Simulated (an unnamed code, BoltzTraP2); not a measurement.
# Band extrema and thermoelectric coefficients of LiTlCl2 (invented, CuAu-ordered zincblende type), part 2 of 4

How do electrons and holes move in LiTlCl2 (invented, CuAu-ordered zincblende type)? Find the band edges, their curvature and the transport coefficients against doping.

unnamed code; DFT PBEsol, scalar-relativistic, plane waves, PAW.

So far, gap on the ground-state mesh (eV): step 2 (a first look on a coarse mesh) 2.11; step 3 (relaxing cell and atoms) 3.03.

## (4) Relaxation

Gaps and masses hang on the geometry, which is therefore relaxed at this level first.

The input, input.yaml:

```yaml
crystal:
  lattice:
    - [4.3179040589, 0.0, 0.0]
    - [0.0, 4.3179040589, 0.0]
    - [0.0, 0.0, 6.3889155071]
  atoms:
    - { symbol: Li, position: [0.0, 0.0, 0.0] }
    - { symbol: Tl, position: [0.5, 0.5, 0.5] }
    - { symbol: Cl, position: [0.0, 0.5, 0.1718882099] }
    - { symbol: Cl, position: [0.5, 0.0, 0.8281117901] }
kpoints:
  mp_grid: { grid: [6, 6, 4] }
hamiltonian:
  xc: pbesol
scf:
  occupations: { method: gaussian, width: 0.02 }
output:
  forces: true
  stress: true
  eigenvalues: true
  write_density: true
  write_potential: true
  elf: true
  volumetric_format: npy
relax:
  adjacent_minimum: "off"
  f_tol: 0.005
  max_steps: 80
  cell: { stress_tol: 0.05 }
```

Command:

```sh
$ dft run input.yaml --threads 2 --pin off --max-ram 5120MiB --backend cpu --events-out ev --progress --plain --runs-dir out
```

Numbers of over 12 decimals in the logs are rounded to 6 here.

Output:

```text
[...]
Crystal: 4 atoms, lattice volume = 119.117 Å³
Basis set: ecut = 420 eV, 2317 PW (Γ), exchange–correlation on 60×60×90 points (8 copies of the dense FFT grid, shifted against one another)
Bands: 19, of which v1, the nominal top of the filled ones, is band 15 counted from 1 (14 counted from 0)
Symmetry: 8 space group operations
[...]
k-points: 30 of 144 (time reversal used)
[...]
SCF iter   1: F=—  HF=-13625.398081 eV  |F-HF|=—  |Δ(HF+E_count)|=         —  Δρ=3.33e-3  dr2=2.48e-2  ethr=1.77e-3  ⟨swp⟩=6.7  Hψ=2739  notcnv=0
[...]
SCF iter   6: F=-13625.389758 eV  HF=-13625.389758 eV  |F-HF|=2.14e-8  |Δ(HF+E_count)|=   4.61e-7  Δρ=3.93e-6  dr2=2.71e-8  ethr=3.33e-10  ⟨swp⟩=9.8  Hψ=4114  notcnv=0
SCF 1 converged in 6 iterations: F = -13625.389758 eV  dr2 = 2.71e-8
[...]
relax step   1: F+E_penalty+E_count = -13625.38975775 eV  Δ(F+E_penalty+E_count) = +0.000e0 eV  max|allowed force component| = 1.005e-2 eV/Å  Δτ_max = 0.0000 Å  P = -0.075 GPa  Ω = 119.117 Å³  (6 SCF iters, dr2 threshold 1.00e-7 eV, accepted)
Crystal: 4 atoms, lattice volume = 118.842 Å³
Basis set: ecut = 420 eV, 2285 PW (Γ), exchange–correlation on 60×60×90 points (8 copies of the dense FFT grid, shifted against one another)
[...]
SCF iter   4: F=-13625.391221 eV  HF=-13625.391220 eV  |F-HF|=7.53e-8  |Δ(HF+E_count)|=   6.05e-7  Δρ=6.01e-6  dr2=5.14e-8  ethr=2.64e-10  ⟨swp⟩=6.2  Hψ=3722  notcnv=0
SCF 2 converged in 4 iterations: F = -13625.391221 eV  dr2 = 5.14e-8
relax step   2: F+E_penalty+E_count = -13625.39122053 eV  Δ(F+E_penalty+E_count) = -1.463e-3 eV  max|allowed force component| = 4.110e-4 eV/Å  Δτ_max = 0.0065 Å  P = -0.033 GPa  Ω = 118.842 Å³  energy of the carried Pulay correction = +1.665e-5 eV  (4 SCF iters, dr2 threshold 7.91e-8 eV, accepted)
Crystal: 4 atoms, lattice volume = 116.636 Å³
Basis set: ecut = 420 eV, 2271 PW (Γ), exchange–correlation on 60×60×90 points (8 copies of the dense FFT grid, shifted against one another)
[...]
SCF iter   6: F=-13625.399588 eV  HF=-13625.399588 eV  |F-HF|=4.13e-8  |Δ(HF+E_count)|=   3.78e-7  Δρ=3.18e-6  dr2=1.70e-8  ethr=2.75e-10  ⟨swp⟩=9.3  Hψ=4097  notcnv=0
SCF 3 converged in 6 iterations: F = -13625.399588 eV  dr2 = 1.70e-8
relax step   3: F+E_penalty+E_count = -13625.39958772 eV  Δ(F+E_penalty+E_count) = -8.367e-3 eV  max|allowed force component| = 3.430e-2 eV/Å  Δτ_max = 0.0445 Å  P = +0.135 GPa  Ω = 116.636 Å³  energy of the carried Pulay correction = +1.519e-4 eV  (6 SCF iters, dr2 threshold 8.26e-8 eV, accepted)
[...]
relax step   4: F+E_penalty+E_count = -13625.40016040 eV  Δ(F+E_penalty+E_count) = -5.727e-4 eV  max|allowed force component| = 1.033e-2 eV/Å  Δτ_max = 0.0013 Å  P = +0.070 GPa  Ω = 116.543 Å³  energy of the carried Pulay correction = +1.576e-4 eV  (4 SCF iters, dr2 threshold 1.52e-7 eV, accepted)
[...]
relax step   5: F+E_penalty+E_count = -13625.40023032 eV  Δ(F+E_penalty+E_count) = -6.993e-5 eV  max|allowed force component| = 3.722e-3 eV/Å  Δτ_max = 0.0035 Å  P = +0.013 GPa  Ω = 116.872 Å³  energy of the carried Pulay correction = +1.372e-4 eV  (5 SCF iters, dr2 threshold 2.08e-8 eV, accepted)
Basis set: ecut = 420 eV, 2271 PW (Γ), exchange–correlation on 60×60×96 points (8 copies of the dense FFT grid, shifted against one another)
[...]
SCF iter   5: F=-13625.400133 eV  HF=-13625.400133 eV  |F-HF|=7.64e-11  |Δ(HF+E_count)|=  7.79e-10  Δρ=1.19e-7  dr2=3.44e-11  ethr=1.00e-12  ⟨swp⟩=6.0  Hψ=2680  notcnv=0
SCF 6 converged in 5 iterations: F = -13625.400133 eV  dr2 = 3.44e-11
relax step   6: F+E_penalty+E_count = -13625.40013297 eV  Δ(F+E_penalty+E_count) = +9.736e-5 eV  max|allowed force component| = 3.778e-3 eV/Å  Δτ_max = 0.0000 Å  P = +0.012 GPa  Ω = 116.872 Å³  stress off target by 1.41e-2 GPa  SCF on the basis re-selected at this cell (its energy is not comparable with the rows above)  (5 SCF iters)
[...]
SCF converged after 5 iterations
Free energy (F): -13625.400133 eV
[...]
Internal energy: -13625.400133 eV  (E = F + TS)
E sigma→0 (E₀):  -13625.400133 eV
Fermi energy:    3.316235 eV
[...]
--- Forces (eV/Å), atoms counted from 1 ---
  atom   1  Li    -0.00000000    -0.00000000     0.00000000
  atom   2  Tl     0.00000000    -0.00000000     0.00000000
  atom   3  Cl    -0.00000000     0.00000000     0.00377822
  atom   4  Cl    -0.00000000     0.00000000    -0.00377822
  max |Σ_I F_I| component: 2.19e-16 eV/Å
--- Stress (GPa, compression-positive) ---
        0.010819      -0.000000      -0.000000
       -0.000000       0.010819       0.000000
       -0.000000       0.000000       0.014099
  P = ⅓ Tr σ = 0.0119 GPa (0.119 kbar)
--- Band table (eV; the first three rows and the last of 30) ---
  k-point 0: bands = [... 11 lower, 0.0967, 0.6971, 0.6971, 0.8245, 6.2344, 7.8141, 7.8141, 7.9983]
  k-point 1: bands = [... 11 lower, -0.0839, 0.6339, 0.6339, 1.3175, 5.8960, 7.7597, 7.8938, 7.8938]
  k-point 2: bands = [... 11 lower, -0.0253, 0.5610, 0.5610, 1.7024, 5.5081, 7.6935, 7.9781, 7.9781]
  k-point 29: bands = [... 11 lower, -0.2929, -0.2929, -0.2416, 1.8785, 5.5412, 5.5412, 8.1719, 8.6967]
--- Relaxed structure (5 steps of the walk, 5 accepted, 1 SCFs on fresh bases) ---
[...]
cell:  # Å, volume = 116.8723 Å³
    - [4.147281, 0, -2.1823290615496878e-17]
    - [0, 4.147281, 0]
    - [-3.22904719343897e-17, 0, 6.794924]
  atoms:
    - { symbol: Li, position: [0, 0, 2.545507538675286e-19] }
    - { symbol: Tl, position: [0.5, 0.5, 0.5] }
    - { symbol: Cl, position: [-3.141271097389076e-19, 0.5, 0.179537] }
    - { symbol: Cl, position: [0.5, 0, 0.820463] }
```

It took 10 s on 2 threads of Intel Xeon 6975P-C (Granite Rapids), shared host; peak memory 0.45 GiB.

Relaxation path:

```csv
step,energy less that of the first step (eV),largest force component (eV/Å),pressure (GPa),volume (Å³)
1,0.0000,0.0101,-0.07,119.12
2,-0.0015,0.0004,-0.03,118.84
3,-0.0098,0.0343,0.14,116.64
4,-0.0104,0.0103,0.07,116.54
5,-0.0105,0.0037,0.01,116.87
6*,-0.0104,0.0038,0.01,116.87
```

Relaxation steps marked * repeat the geometry before them on a plane-wave basis chosen anew for their cell, so energy and pressure can jump there.

The run keeps the 8 symmetry operations that it works with, so distortions that break them were not tested.

```csv
"conventional cell, symmetrised",before,after,change
a (Å),4.318,4.147,-4.0 %
b (Å),4.318,4.147,-4.0 %
c (Å),6.389,6.795,+6.4 %
volume (Å³/atom),29.78,29.22,-1.9 %
```

The atoms that moved most (Å, as changes of fractional coordinates times the final cell):

```csv
atom,dx,dy,dz,length
Cl3,0.000,0.000,0.052,0.052
Cl4,0.000,0.000,-0.052,0.052
```

This step gave:

```yaml
free_energy: -13625.4001 eV
pressure: 0.01191 GPa
energy_per_atom: -3406.3500 eV
volume_per_atom: 29.22 Å³
cbm_k: 0, -0.5, -0.5
gap_on_the_ground_state_mesh: 2.876 eV
direct_gap_on_the_ground_state_mesh: 3.049 eV
```

ELF in the ac plane at fractional y = 0.500, with atoms of Tl and Cl within 0.2 Å of it. It is the smooth field of the valence electrons, not physical close to the nuclei.

Ten even steps from '_' (0.00) to '@' (0.87), each cell a mean:
```
++++--..______________..==++
::..____________________....
____________________________
____________________________
____________________________
__________........__________
______..::--------::::..____
____::--==============--..__
____--====++==--==++====::__
__..--==++--..__..==++==::__
__..--====::______--++==::__
____::--==--____..--==--..__
......::====::::--==--::....
**++::..::========--::..--++
@@%%**--..::------::..==##%%
@@@@@@##::..........==%%@@@@
##@@@@@@++::______::##@@@@%%
--##@@@@##--____..==%%@@@@**
++%%@@@@##--____..++%%@@@@##
@@@@@@@@**--____..==%%@@@@@@
@@@@@@##==..______::++%%@@@@
%%%%##++..__________::++##%%
```
Columns run along a (4.1 Å), rows up along c (6.8 Å). Atoms in or near the plane, at fractional coordinates: Tl at (0.50, 0.50), Cl at (0.00, 0.18).

Valence density in the ac plane at fractional y = 0.500, with atoms of Tl and Cl within 0.2 Å of it. It is the smooth field of the valence electrons, not physical close to the nuclei.

Ten steps, logarithmic in the rise over the least value, from '_' (0.0 e/Å³) to '@' (7.9 e/Å³), each cell a mean:
```
......__________________....
____________________________
____________________________
____________________________
____________________________
__________........__________
________..::::::::....______
______..::====++==--::..____
____..::==++####**++--::____
____..--++##%%@@%%##==::..__
____::--**%%@@@@@@##++--..__
__..::--++##@@@@%%##==--....
......::==**##%%##**==::....
::::::::--==++++++==--::::::
====--::::::------::::::--==
**++==--::..........::--++**
****++==::..____....--==****
--****==::..______..--++**++
++****==::..______..--++****
****++--::..______..::==++**
++==--::..__________..::==++
----::..____________....::--
```
Columns run along a (4.1 Å), rows up along c (6.8 Å). Atoms in or near the plane, at fractional coordinates: Tl at (0.50, 0.50), Cl at (0.00, 0.18).

Electrostatic potential energy in the ac plane at fractional y = 0.500, with atoms of Tl and Cl within 0.2 Å of it. With pseudopotentials it is smooth inside the atoms' cores, unlike the true potential.

Ten even steps from '_' (-44 eV) to '@' (9 eV), each cell a mean:
```
@@@@@@@@@@@@@@@@@@@@@@@@@@@@
@@@@@@@@@@@@@@@@@@@@@@@@@@@@
@@@@@@@@@@@@@@@@@@@@@@@@@@@@
@@@@@@@@@@@@@@@@@@@@@@@@@@@@
@@@@@@@@@@@@@@@@@@@@@@@@@@@@
@@@@@@@@@@@@@@@@@@@@@@@@@@@@
@@@@@@@@@@%%%%%%%%@@@@@@@@@@
@@@@@@@@%%##**++**##%%@@@@@@
@@@@@@%%##==....::++##%%@@@@
@@@@%%%%==..______..**%%@@@@
@@@@%%##--____..____++%%@@@@
@@@@%%%%==________..**%%@@@@
@@@@@@%%**::____..--##%%@@@@
@@@@@@@@%%**====++##%%@@@@@@
%%%%@@@@@@%%%%##%%%%@@@@%%%%
--++##@@@@@@@@@@@@@@@@%%**==
__..++%%@@@@@@@@@@@@@@##--__
____--##@@@@@@@@@@@@@@**..__
____==%%@@@@@@@@@@@@@@##::__
..::**%%@@@@@@@@@@@@@@%%++::
**##%%@@@@@@@@@@@@@@@@@@%%##
@@@@@@@@@@@@@@@@@@@@@@@@@@@@
```
Columns run along a (4.1 Å; values clipped at the 3rd and 97th percentile), rows up along c (6.8 Å). Atoms in or near the plane, at fractional coordinates: Tl at (0.50, 0.50), Cl at (0.00, 0.18).

(Part 2 of 4 ends here.)

[Launcher and loader lines and one remark on files are left out of these logs.]

[Logs are printed without paths, hosts, clocks, repeated set-up lines and the standing remarks that a program may print on its own settings, such as how far it seeks lower states.]

[Hosts, paths, dates, database ids (printed as entryN), source tags and the programs' standing remarks are cut or masked in the printed files.]
